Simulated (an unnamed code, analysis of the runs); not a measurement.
# Scatterers in a linear C chain, part 2 of 3

Aim: how strongly do single defects scatter electrons in this chain?

unnamed code; DFT LDA, plane waves, PAW; relaxation of a chain's period (the session's first sound run).

So far, conductance of the junction (G₀): step 4 (transmission, 16 atoms, spin none, defect one atom moved …) 1.99.

**6. Relaxing the junction, 16 atoms, spin collinear, defect two C replaced by Ni, 2 periods apart**

This step: DFT LDA, plane waves, PAW; relaxation of a junction in a chain, ends held (unnamed code).

System of this step: linear C chain, two C replaced by Ni, 2 periods apart. The cell holds 16 atoms: 14 C and 2 Ni. Cell: a = 7.500 Å, b = 7.500 Å, c = 22.135 Å, α = 90.0°, β = 90.0°, γ = 90.0°. Regions: held atoms, 8 atoms (8 C); free atoms, 8 atoms (6 C and 2 Ni). Vacuum lies along a and b. The structure's axis is c.

8 atoms at the defect are free to relax, while 8 stay where the perfect chain has them, so that the ends still repeat as a lead.

Contents of input.yaml:

```yaml
crystal:
  lattice:
    - [7.5, 0.0, 0.0]
    - [0.0, 7.5, 0.0]
    - [0.0, 0.0, 22.1347574274]
  atoms:
    - { symbol: C, position: [0.5, 0.5, 0.0] }
    - { symbol: C, position: [0.5, 0.5, 0.057620796] }
    - { symbol: C, position: [0.5, 0.5, 0.115241592] }
    - { symbol: C, position: [0.5, 0.5, 0.172862388] }
    - { symbol: C, position: [0.5, 0.5, 0.230483183] }
    - { symbol: C, position: [0.5, 0.5, 0.288103979] }
    - { symbol: C, position: [0.5, 0.5, 0.345724775] }
    - { symbol: Ni, position: [0.5, 0.5, 0.422862388], spin: 1.0 }
    - { symbol: C, position: [0.5, 0.5, 0.5] }
    - { symbol: Ni, position: [0.5, 0.5, 0.577137612], spin: 1.0 }
    - { symbol: C, position: [0.5, 0.5, 0.654275225] }
    - { symbol: C, position: [0.5, 0.5, 0.711896021] }
    - { symbol: C, position: [0.5, 0.5, 0.769516817] }
    - { symbol: C, position: [0.5, 0.5, 0.827137612] }
    - { symbol: C, position: [0.5, 0.5, 0.884758408] }
    - { symbol: C, position: [0.5, 0.5, 0.942379204] }
magnetization:
  spin_polarized: true
kpoints:
  mp_grid: { grid: [1, 1, 3] }
scf:
  occupations: { method: fermi_dirac, width: 0.05 }
hamiltonian:
  xc: lda
relax:
  constraints: [{ sites: [0, 1, 2, 3, 12, 13, 14, 15] }]
  f_tol: 0.03
  max_steps: 40
```

The run is started by

```
dft run input.yaml --threads 4 --pin off --max-ram 8192MiB --backend cpu --events-out ev --progress --plain --runs-dir out
```

It took 60 s on 4 threads of Intel Xeon Platinum 8488C (Sapphire Rapids), shared host; peak memory 1.6 GiB.

The steps of the relaxation:

| step | energy less that of the first step (eV) | largest force component (eV/Å) |
| --- | --- | --- |
| 1 | 0.0000 | 2.5611 |
| 2 | -0.1226 | 1.8416 |
| 3 | -0.2263 | 0.1872 |
| 4 | -0.2273 | 0.0233 |
| 5 | -0.2273 | 0.0232 |

The atoms that moved most (Å):

| atom | dx | dy | dz | length |
| --- | --- | --- | --- | --- |
| Ni10 | 0.000 | 0.000 | -0.074 | 0.074 |
| Ni8 | 0.000 | 0.000 | 0.056 | 0.056 |
| C7 | 0.000 | 0.000 | -0.027 | 0.027 |
| C5 | 0.000 | 0.000 | -0.021 | 0.021 |
| C12 | 0.000 | 0.000 | -0.013 | 0.013 |
| C9 | 0.000 | 0.000 | -0.009 | 0.009 |
| C11 | 0.000 | 0.000 | 0.007 | 0.007 |
| C6 | 0.000 | 0.000 | -0.005 | 0.005 |

This step gave:

- energy at zero smearing: -14922.9597 eV
- total moment: 0.9391 μB
- absolute moment: 1.002 μB

Site moment by atom:

| atom | site moment (μB) |
| --- | --- |
| C1 | 0.003 |
| C2 | -0.002 |
| C3 | 0.003 |
| C4 | -0.002 |
| C5 | 0.003 |
| C6 | -0.002 |
| C7 | 0.005 |
| Ni8 | 0.127 |
| C9 | 0.098 |
| Ni10 | 0.126 |
| C11 | 0.005 |
| C12 | -0.002 |
| C13 | 0.004 |
| C14 | -0.002 |
| C15 | 0.003 |
| C16 | -0.002 |

The largest force component on a free atom ends at 0.023 eV/Å, under the limit of 0.03. The first Ni ends nearest to C at 1.64 Å and C at 1.79 Å; its sphere holds +0.13 μB.

**7. Transmission between the leads, 16 atoms, spin collinear, defect two C replaced by Ni, 2 periods apart**

This step: DFT LDA, plane waves, PAW; transmission of a junction in a chain (unnamed code).

The transmission is computed for this geometry, now with spin, unlike the transmission run before, since moments are present or seeded here.

Contents of input.yaml:

```yaml
crystal:
  lattice:
    - [7.5, 0.0, 0.0]
    - [0.0, 7.5, 0.0]
    - [0.0, 0.0, 22.1347574274]
  atoms:
    - { symbol: C, position: [0.5, 0.5, 0.0] }
    - { symbol: C, position: [0.5, 0.5, 0.057620796] }
    - { symbol: C, position: [0.5, 0.5, 0.115241592] }
    - { symbol: C, position: [0.5, 0.5, 0.172862388] }
    - { symbol: C, position: [0.5, 0.5, 0.2295368817] }
    - { symbol: C, position: [0.5, 0.5, 0.2878582315] }
    - { symbol: C, position: [0.5, 0.5, 0.3444836221] }
    - { symbol: Ni, position: [0.5, 0.5, 0.4253950571], spin: 0.13 }
    - { symbol: C, position: [0.5, 0.5, 0.4995811868], spin: 0.1 }
    - { symbol: Ni, position: [0.5, 0.5, 0.5737919862], spin: 0.13 }
    - { symbol: C, position: [0.5, 0.5, 0.6546111996] }
    - { symbol: C, position: [0.5, 0.5, 0.7113021746] }
    - { symbol: C, position: [0.5, 0.5, 0.769516817] }
    - { symbol: C, position: [0.5, 0.5, 0.827137612] }
    - { symbol: C, position: [0.5, 0.5, 0.884758408] }
    - { symbol: C, position: [0.5, 0.5, 0.942379204] }
magnetization:
  spin_polarized: true
kpoints:
  mp_grid: { grid: [1, 1, 6] }
scf:
  occupations: { method: fermi_dirac, width: 0.05 }
hamiltonian:
  xc: lda
output:
  transmission:
    e_range: [-2, 2]
    de: 0.035
    kmesh: [1, 1]
    reduced_basis: true
    leads: [[15, 0]]
  dos: { projected: true, e_range: [-4, 3] }
  write_potential: true
  write_density: true
  volumetric_format: npy
```

It took 61 s on 4 threads; peak memory 2.2 GiB.

Numbers from this step:

| Property | Result |
| --- | --- |
| energy at zero smearing | -14922.9344 eV |
| total moment | 1.332 μB |
| absolute moment | 1.500 μB |
| transmission at the energy nearest the Fermi level, spin up | 0.4304 |
| transmission at the energy nearest the Fermi level, spin down | 0.3724 |
| channels at the energy nearest the Fermi level, spin up | 2 |
| channels at the energy nearest the Fermi level, spin down | 2 |
| step of the lead's Hamiltonian | 49 meV |
| conductance of the junction | 0.4022 G₀ |

Table of transmission by energy, zero at the Fermi level:

| energy (eV) | spin up | spin down |
| --- | --- | --- |
| -2.00 | 1.65 | 1.23 |
| -1.90 | 1.91 | 1.48 |
| -1.79 | 2.00 | 1.75 |
| -1.69 | 1.89 | 1.96 |
| -1.58 | 1.66 | 1.99 |
| -1.48 | 1.41 | 1.82 |
| -1.37 | 1.19 | 1.55 |
| -1.23 | 0.966 | 1.19 |
| -1.12 | 0.843 | 0.979 |
| -1.02 | 0.748 | 0.814 |
| -0.92 | 0.672 | 0.689 |
| -0.81 | 0.612 | 0.597 |
| -0.70 | 0.563 | 0.527 |
| -0.60 | 0.524 | 0.475 |
| -0.49 | 0.492 | 0.437 |
| -0.39 | 0.467 | 0.409 |
| -0.28 | 0.449 | 0.390 |
| -0.18 | 0.436 | 0.378 |
| -0.07 | 0.430 | 0.372 |
| -0.01 | 0.430 | 0.372 |
| 0.07 | 0.434 | 0.375 |
| 0.17 | 0.445 | 0.385 |
| 0.28 | 0.467 | 0.403 |
| 0.38 | 0.501 | 0.429 |
| 0.48 | 0.550 | 0.466 |
| 0.59 | 0.620 | 0.516 |
| 0.69 | 0.718 | 0.584 |
| 0.80 | 0.854 | 0.676 |
| 0.91 | 1.04 | 0.798 |
| 1.01 | 1.29 | 0.961 |
| 1.11 | 1.58 | 1.17 |
| 1.22 | 1.86 | 1.43 |
| 1.32 | 1.99 | 1.71 |
| 1.36 | 1.99 | 1.79 |
| 1.47 | 1.83 | 1.97 |
| 1.57 | 1.53 | 1.97 |
| 1.68 | 1.23 | 1.79 |
| 1.78 | 0.974 | 1.52 |
| 1.89 | 0.782 | 1.24 |
| 1.99 | 0.640 | 1.01 |

The open channels of the lead by energy, zero at the Fermi level:

| energy (eV) | spin up | spin down |
| --- | --- | --- |
| -2.000 | 2 | 2 |
| -1.895 | 2 | 2 |
| -1.790 | 2 | 2 |
| -1.685 | 2 | 2 |
| -1.615 | 2 | 2 |
| -1.510 | 2 | 2 |
| -1.405 | 2 | 2 |
| -1.300 | 2 | 2 |
| -1.195 | 2 | 2 |
| -1.090 | 2 | 2 |
| -0.985 | 2 | 2 |
| -0.915 | 2 | 2 |
| -0.810 | 2 | 2 |
| -0.705 | 2 | 2 |
| -0.600 | 2 | 2 |
| -0.495 | 2 | 2 |
| -0.390 | 2 | 2 |
| -0.285 | 2 | 2 |
| -0.215 | 2 | 2 |
| -0.110 | 2 | 2 |
| -0.005 | 2 | 2 |
| 0.100 | 2 | 2 |
| 0.205 | 2 | 2 |
| 0.310 | 2 | 2 |
| 0.415 | 2 | 2 |
| 0.485 | 2 | 2 |
| 0.590 | 2 | 2 |
| 0.695 | 2 | 2 |
| 0.800 | 2 | 2 |
| 0.905 | 2 | 2 |
| 1.010 | 2 | 2 |
| 1.115 | 2 | 2 |
| 1.185 | 2 | 2 |
| 1.290 | 2 | 2 |
| 1.395 | 2 | 2 |
| 1.500 | 2 | 2 |
| 1.605 | 2 | 2 |
| 1.710 | 2 | 2 |
| 1.815 | 2 | 2 |
| 1.885 | 2 | 2 |

Projected DOS an atom over height of the atomic layer and energy from the Fermi level. Layers: C C C C C C C Ni C Ni C C C C C C (hydrogen named only where alone); broadened by a Gaussian of 0.15 eV, since few k-points sample the long cell.

Values in states/eV, 22 rows by 16 columns, each cell a mean:
```
0.14 0.20 0.15 0.18 0.15 0.20 0.19 0.48 1.94 0.48 0.18 0.20 0.15 0.20 0.14 0.20
0.08 0.28 0.11 0.23 0.15 0.20 0.24 0.43 1.94 0.43 0.23 0.20 0.15 0.25 0.10 0.29
0.02 0.12 0.03 0.10 0.05 0.08 0.10 0.16 0.76 0.16 0.09 0.08 0.05 0.11 0.03 0.12
0.05 0.01 0.05 0.01 0.05 0.01 0.06 0.17 0.22 0.17 0.06 0.01 0.05 0.01 0.05 0.01
0.43 0.01 0.42 0.02 0.39 0.05 0.44 0.89 0.95 0.88 0.48 0.04 0.42 0.02 0.42 0.01
0.83 0.03 0.83 0.04 0.78 0.07 0.88 1.08 1.34 1.07 0.95 0.07 0.83 0.04 0.83 0.03
0.47 0.01 0.48 0.02 0.45 0.03 0.52 3.33 1.24 3.29 0.56 0.02 0.48 0.02 0.47 0.01
0.06 0.00 0.06 0.01 0.06 0.01 0.07 8.83 0.24 8.84 0.08 0.01 0.07 0.01 0.06 0.01
0.01 0.12 0.01 0.10 0.03 0.09 0.12 5.01 0.03 5.04 0.12 0.09 0.03 0.10 0.01 0.12
0.03 0.52 0.08 0.45 0.18 0.38 0.56 2.34 0.15 2.35 0.54 0.37 0.17 0.46 0.07 0.53
0.05 0.61 0.11 0.50 0.26 0.39 0.74 1.99 0.29 1.99 0.73 0.37 0.26 0.52 0.10 0.62
0.09 0.26 0.11 0.22 0.16 0.19 0.34 1.22 0.16 1.22 0.34 0.18 0.16 0.23 0.10 0.26
0.20 0.18 0.21 0.17 0.20 0.21 0.22 1.67 0.09 1.66 0.22 0.20 0.21 0.18 0.20 0.19
0.15 0.25 0.19 0.18 0.25 0.15 0.40 1.73 0.22 1.71 0.41 0.15 0.26 0.19 0.18 0.25
0.19 0.12 0.14 0.18 0.11 0.20 0.84 1.04 0.93 1.05 0.82 0.19 0.11 0.19 0.14 0.12
0.64 0.13 0.35 0.53 0.06 0.63 1.36 1.02 1.42 1.08 1.30 0.57 0.07 0.54 0.35 0.13
0.62 0.14 0.33 0.53 0.07 0.56 0.92 1.00 0.85 1.04 0.87 0.50 0.08 0.54 0.32 0.15
0.25 0.15 0.18 0.23 0.13 0.23 0.31 1.73 1.37 1.69 0.28 0.22 0.14 0.23 0.18 0.14
0.16 0.17 0.18 0.16 0.15 0.20 0.24 1.90 1.55 1.84 0.23 0.20 0.16 0.16 0.19 0.17
0.04 0.51 0.68 0.09 0.29 0.80 0.55 0.73 0.47 0.72 0.56 0.81 0.28 0.11 0.70 0.48
0.00 0.62 0.82 0.07 0.33 0.98 0.64 0.42 0.18 0.44 0.66 0.99 0.31 0.10 0.85 0.58
0.00 0.10 0.14 0.01 0.05 0.16 0.11 0.08 0.03 0.08 0.11 0.16 0.05 0.02 0.14 0.10
```
Columns: height of the atomic layer (Å) from 0 to 20.9 (not evenly spaced); rows upwards: energy from the Fermi level (eV) from -3.98 to 1.47.

The conductance is 0.402 G₀, with 2 spin-up and 2 spin-down channels open in the lead. The lead's Hamiltonian steps by 49.0 meV, which the program calls too much for a lead.

**8. Conductance and thermopower from T(E), 16 atoms**

This step: Landauer integrals over the computed T(E), interpolated linearly between its energies (analysis of the runs above).

This step gave:

- conductance at 300 K, interpolated from T(E): 0.4023 G₀
- thermopower at 300 K: -0.4630 μV/K
- Lorenz number over L0: 1.005
- spin polarisation of the transmission: 7.221 %

T(E) held rigid; rough near sharp steps of T(E). The conductance at 300 K by shift of the leads' level:

| shift of the leads' level (eV) | conductance at 300 K (G₀) |
| --- | --- |
| -1.6 | 1.84 |
| -1.4 | 1.44 |
| -1.2 | 1.03 |
| -1.0 | 0.763 |
| -0.8 | 0.600 |
| -0.6 | 0.501 |
| -0.4 | 0.441 |
| -0.2 | 0.410 |
| 0.0 | 0.402 |
| 0.2 | 0.421 |
| 0.4 | 0.473 |
| 0.6 | 0.577 |
| 0.8 | 0.769 |
| 1.0 | 1.11 |
| 1.2 | 1.59 |
| 1.4 | 1.90 |
| 1.6 | 1.68 |

T(E) held rigid; rough near sharp steps of T(E). The thermopower at 300 K by shift of the leads' level:

| shift of the leads' level (eV) | thermopower at 300 K (μV/K) |
| --- | --- |
| -1.65 | 2.77 |
| -1.55 | 7.26 |
| -1.45 | 10.5 |
| -1.40 | 11.5 |
| -1.30 | 12.4 |
| -1.20 | 12.1 |
| -1.10 | 11.1 |
| -1.05 | 10.6 |
| -0.95 | 9.40 |
| -0.85 | 8.23 |
| -0.75 | 7.14 |
| -0.65 | 6.11 |
| -0.60 | 5.62 |
| -0.50 | 4.66 |
| -0.40 | 3.70 |
| -0.30 | 2.73 |
| -0.20 | 1.72 |
| -0.15 | 1.20 |
| -0.05 | 0.107 |
| 0.05 | -1.05 |
| 0.15 | -2.28 |
| 0.20 | -2.93 |
| 0.30 | -4.29 |
| 0.40 | -5.74 |
| 0.50 | -7.28 |
| 0.60 | -8.90 |
| 0.65 | -9.73 |
| 0.75 | -11.4 |
| 0.85 | -12.9 |
| 0.95 | -13.9 |
| 1.05 | -14.0 |
| 1.10 | -13.5 |
| 1.20 | -11.0 |
| 1.30 | -6.57 |
| 1.40 | -1.04 |
| 1.45 | 1.79 |
| 1.55 | 6.97 |
| 1.65 | 11.0 |

The two levels move by half the bias each and T(E) is held rigid. Current from the zero-bias T(E) against bias:

| bias (V) | current from the zero-bias T(E) (μA) |
| --- | --- |
| 0.000 | 0 |
| 0.100 | 3.12 |
| 0.200 | 6.25 |
| 0.300 | 9.41 |
| 0.400 | 12.6 |
| 0.500 | 15.8 |
| 0.600 | 19.2 |
| 0.700 | 22.5 |
| 0.800 | 26.0 |
| 0.900 | 29.6 |
| 1.000 | 33.4 |
| 1.100 | 37.3 |
| 1.200 | 41.3 |
| 1.300 | 45.6 |
| 1.400 | 50.2 |
| 1.500 | 55.0 |
| 1.600 | 60.1 |
| 1.700 | 65.6 |
| 1.800 | 71.5 |
| 1.900 | 77.9 |
| 2.000 | 84.9 |

The thermopower is -0.463 μV/K. The Lorenz ratio is 1.00, where the Wiedemann-Franz law gives 1. Moving the level by up to 0.1 eV either way gives -1.7 to 0.66 μV/K.

**9. Relaxing the junction, 17 atoms, spin none, defect S placed at the side, bridge site**

This step: DFT LDA, plane waves, PAW; relaxation of a junction in a chain, ends held (unnamed code).

System of this step: linear C chain, S placed at the side, bridge site. The cell holds 17 atoms: 16 C and 1 S. Cell: a = 7.500 Å, b = 7.500 Å, c = 20.407 Å, α = 90.0°, β = 90.0°, γ = 90.0°. Regions: held atoms, 7 atoms (7 C); free atoms, 10 atoms (9 C and 1 S). Vacuum lies along a and b. The structure's axis is c.

10 atoms at the defect are free to relax, while 7 stay where the perfect chain has them, so that the ends still repeat as a lead.

Contents of input.yaml:

```yaml
crystal:
  lattice:
    - [7.5, 0.0, 0.0]
    - [0.0, 7.5, 0.0]
    - [0.0, 0.0, 20.4067574274]
  atoms:
    - { symbol: C, position: [0.5, 0.5, 0.0] }
    - { symbol: C, position: [0.5, 0.5, 0.0625] }
    - { symbol: C, position: [0.5, 0.5, 0.125] }
    - { symbol: C, position: [0.5, 0.5, 0.1875] }
    - { symbol: C, position: [0.5, 0.5, 0.25] }
    - { symbol: C, position: [0.5, 0.5, 0.3125] }
    - { symbol: C, position: [0.5, 0.5, 0.375] }
    - { symbol: C, position: [0.5, 0.5, 0.4375] }
    - { symbol: C, position: [0.5, 0.5, 0.5] }
    - { symbol: C, position: [0.5, 0.5, 0.5625] }
    - { symbol: C, position: [0.5, 0.5, 0.625] }
    - { symbol: C, position: [0.5, 0.5, 0.6875] }
    - { symbol: C, position: [0.5, 0.5, 0.75] }
    - { symbol: C, position: [0.5, 0.5, 0.8125] }
    - { symbol: C, position: [0.5, 0.5, 0.875] }
    - { symbol: C, position: [0.5, 0.5, 0.9375] }
    - { symbol: S, position: [0.5, 0.71428605, 0.534635586] }
kpoints:
  mp_grid: { grid: [1, 1, 3] }
scf:
  occupations: { method: fermi_dirac, width: 0.05 }
hamiltonian:
  xc: lda
relax:
  constraints: [{ sites: [0, 1, 2, 3, 13, 14, 15] }]
  f_tol: 0.03
  max_steps: 40
```

The job ended after 20 s (4 threads; peak memory 0.93 GiB; 72 s of CPU time).

The steps of the relaxation:

| step | energy less that of the first step (eV) | largest force component (eV/Å) |
| --- | --- | --- |
| 1 | 0.0000 | 4.9462 |
| 2 | -0.6809 | 2.5609 |
| 3 | -1.1492 | 1.2376 |
| 4 | -1.3910 | 0.7826 |
| 5 | -1.4773 | 0.6265 |
| 6 | -1.4946 | 0.2124 |
| 7 | -1.4970 | 0.0421 |
| 8 | -1.4975 | 0.0230 |

Forces are held to the 2 operations that the run works with; a distortion that breaks them can't arise in this run.

The atoms that moved most (Å):

| atom | dx | dy | dz | length |
| --- | --- | --- | --- | --- |
| S17 | 0.000 | 0.928 | -0.052 | 0.929 |
| C9 | 0.000 | 0.873 | -0.045 | 0.874 |
| C10 | 0.000 | 0.864 | 0.063 | 0.866 |
| C8 | 0.000 | 0.404 | 0.001 | 0.404 |
| C11 | 0.000 | 0.382 | 0.012 | 0.382 |
| C7 | 0.000 | 0.228 | 0.020 | 0.229 |
| C12 | 0.000 | 0.196 | -0.008 | 0.196 |
| C6 | 0.000 | 0.093 | 0.010 | 0.093 |

This step gave:

```yaml
energy_at_zero_smearing: -4736.7047 eV
```

The largest force component on a free atom ends at 0.023 eV/Å, under the limit of 0.03. S ends nearest to C at 1.80 Å and C at 1.81 Å. 2 atoms of the wire itself, hydrogen apart, moved by over 0.45 Å, up to 0.87 Å.

(Continued in part 3 of 3.)

[Logs are printed without paths, hosts, clocks, repeated set-up lines and the standing remarks that a program may print on its own settings, such as how far it seeks lower states.]

[Hosts, paths, dates, database ids (printed as entryN), source tags and the programs' standing remarks are cut or masked in the printed files.]
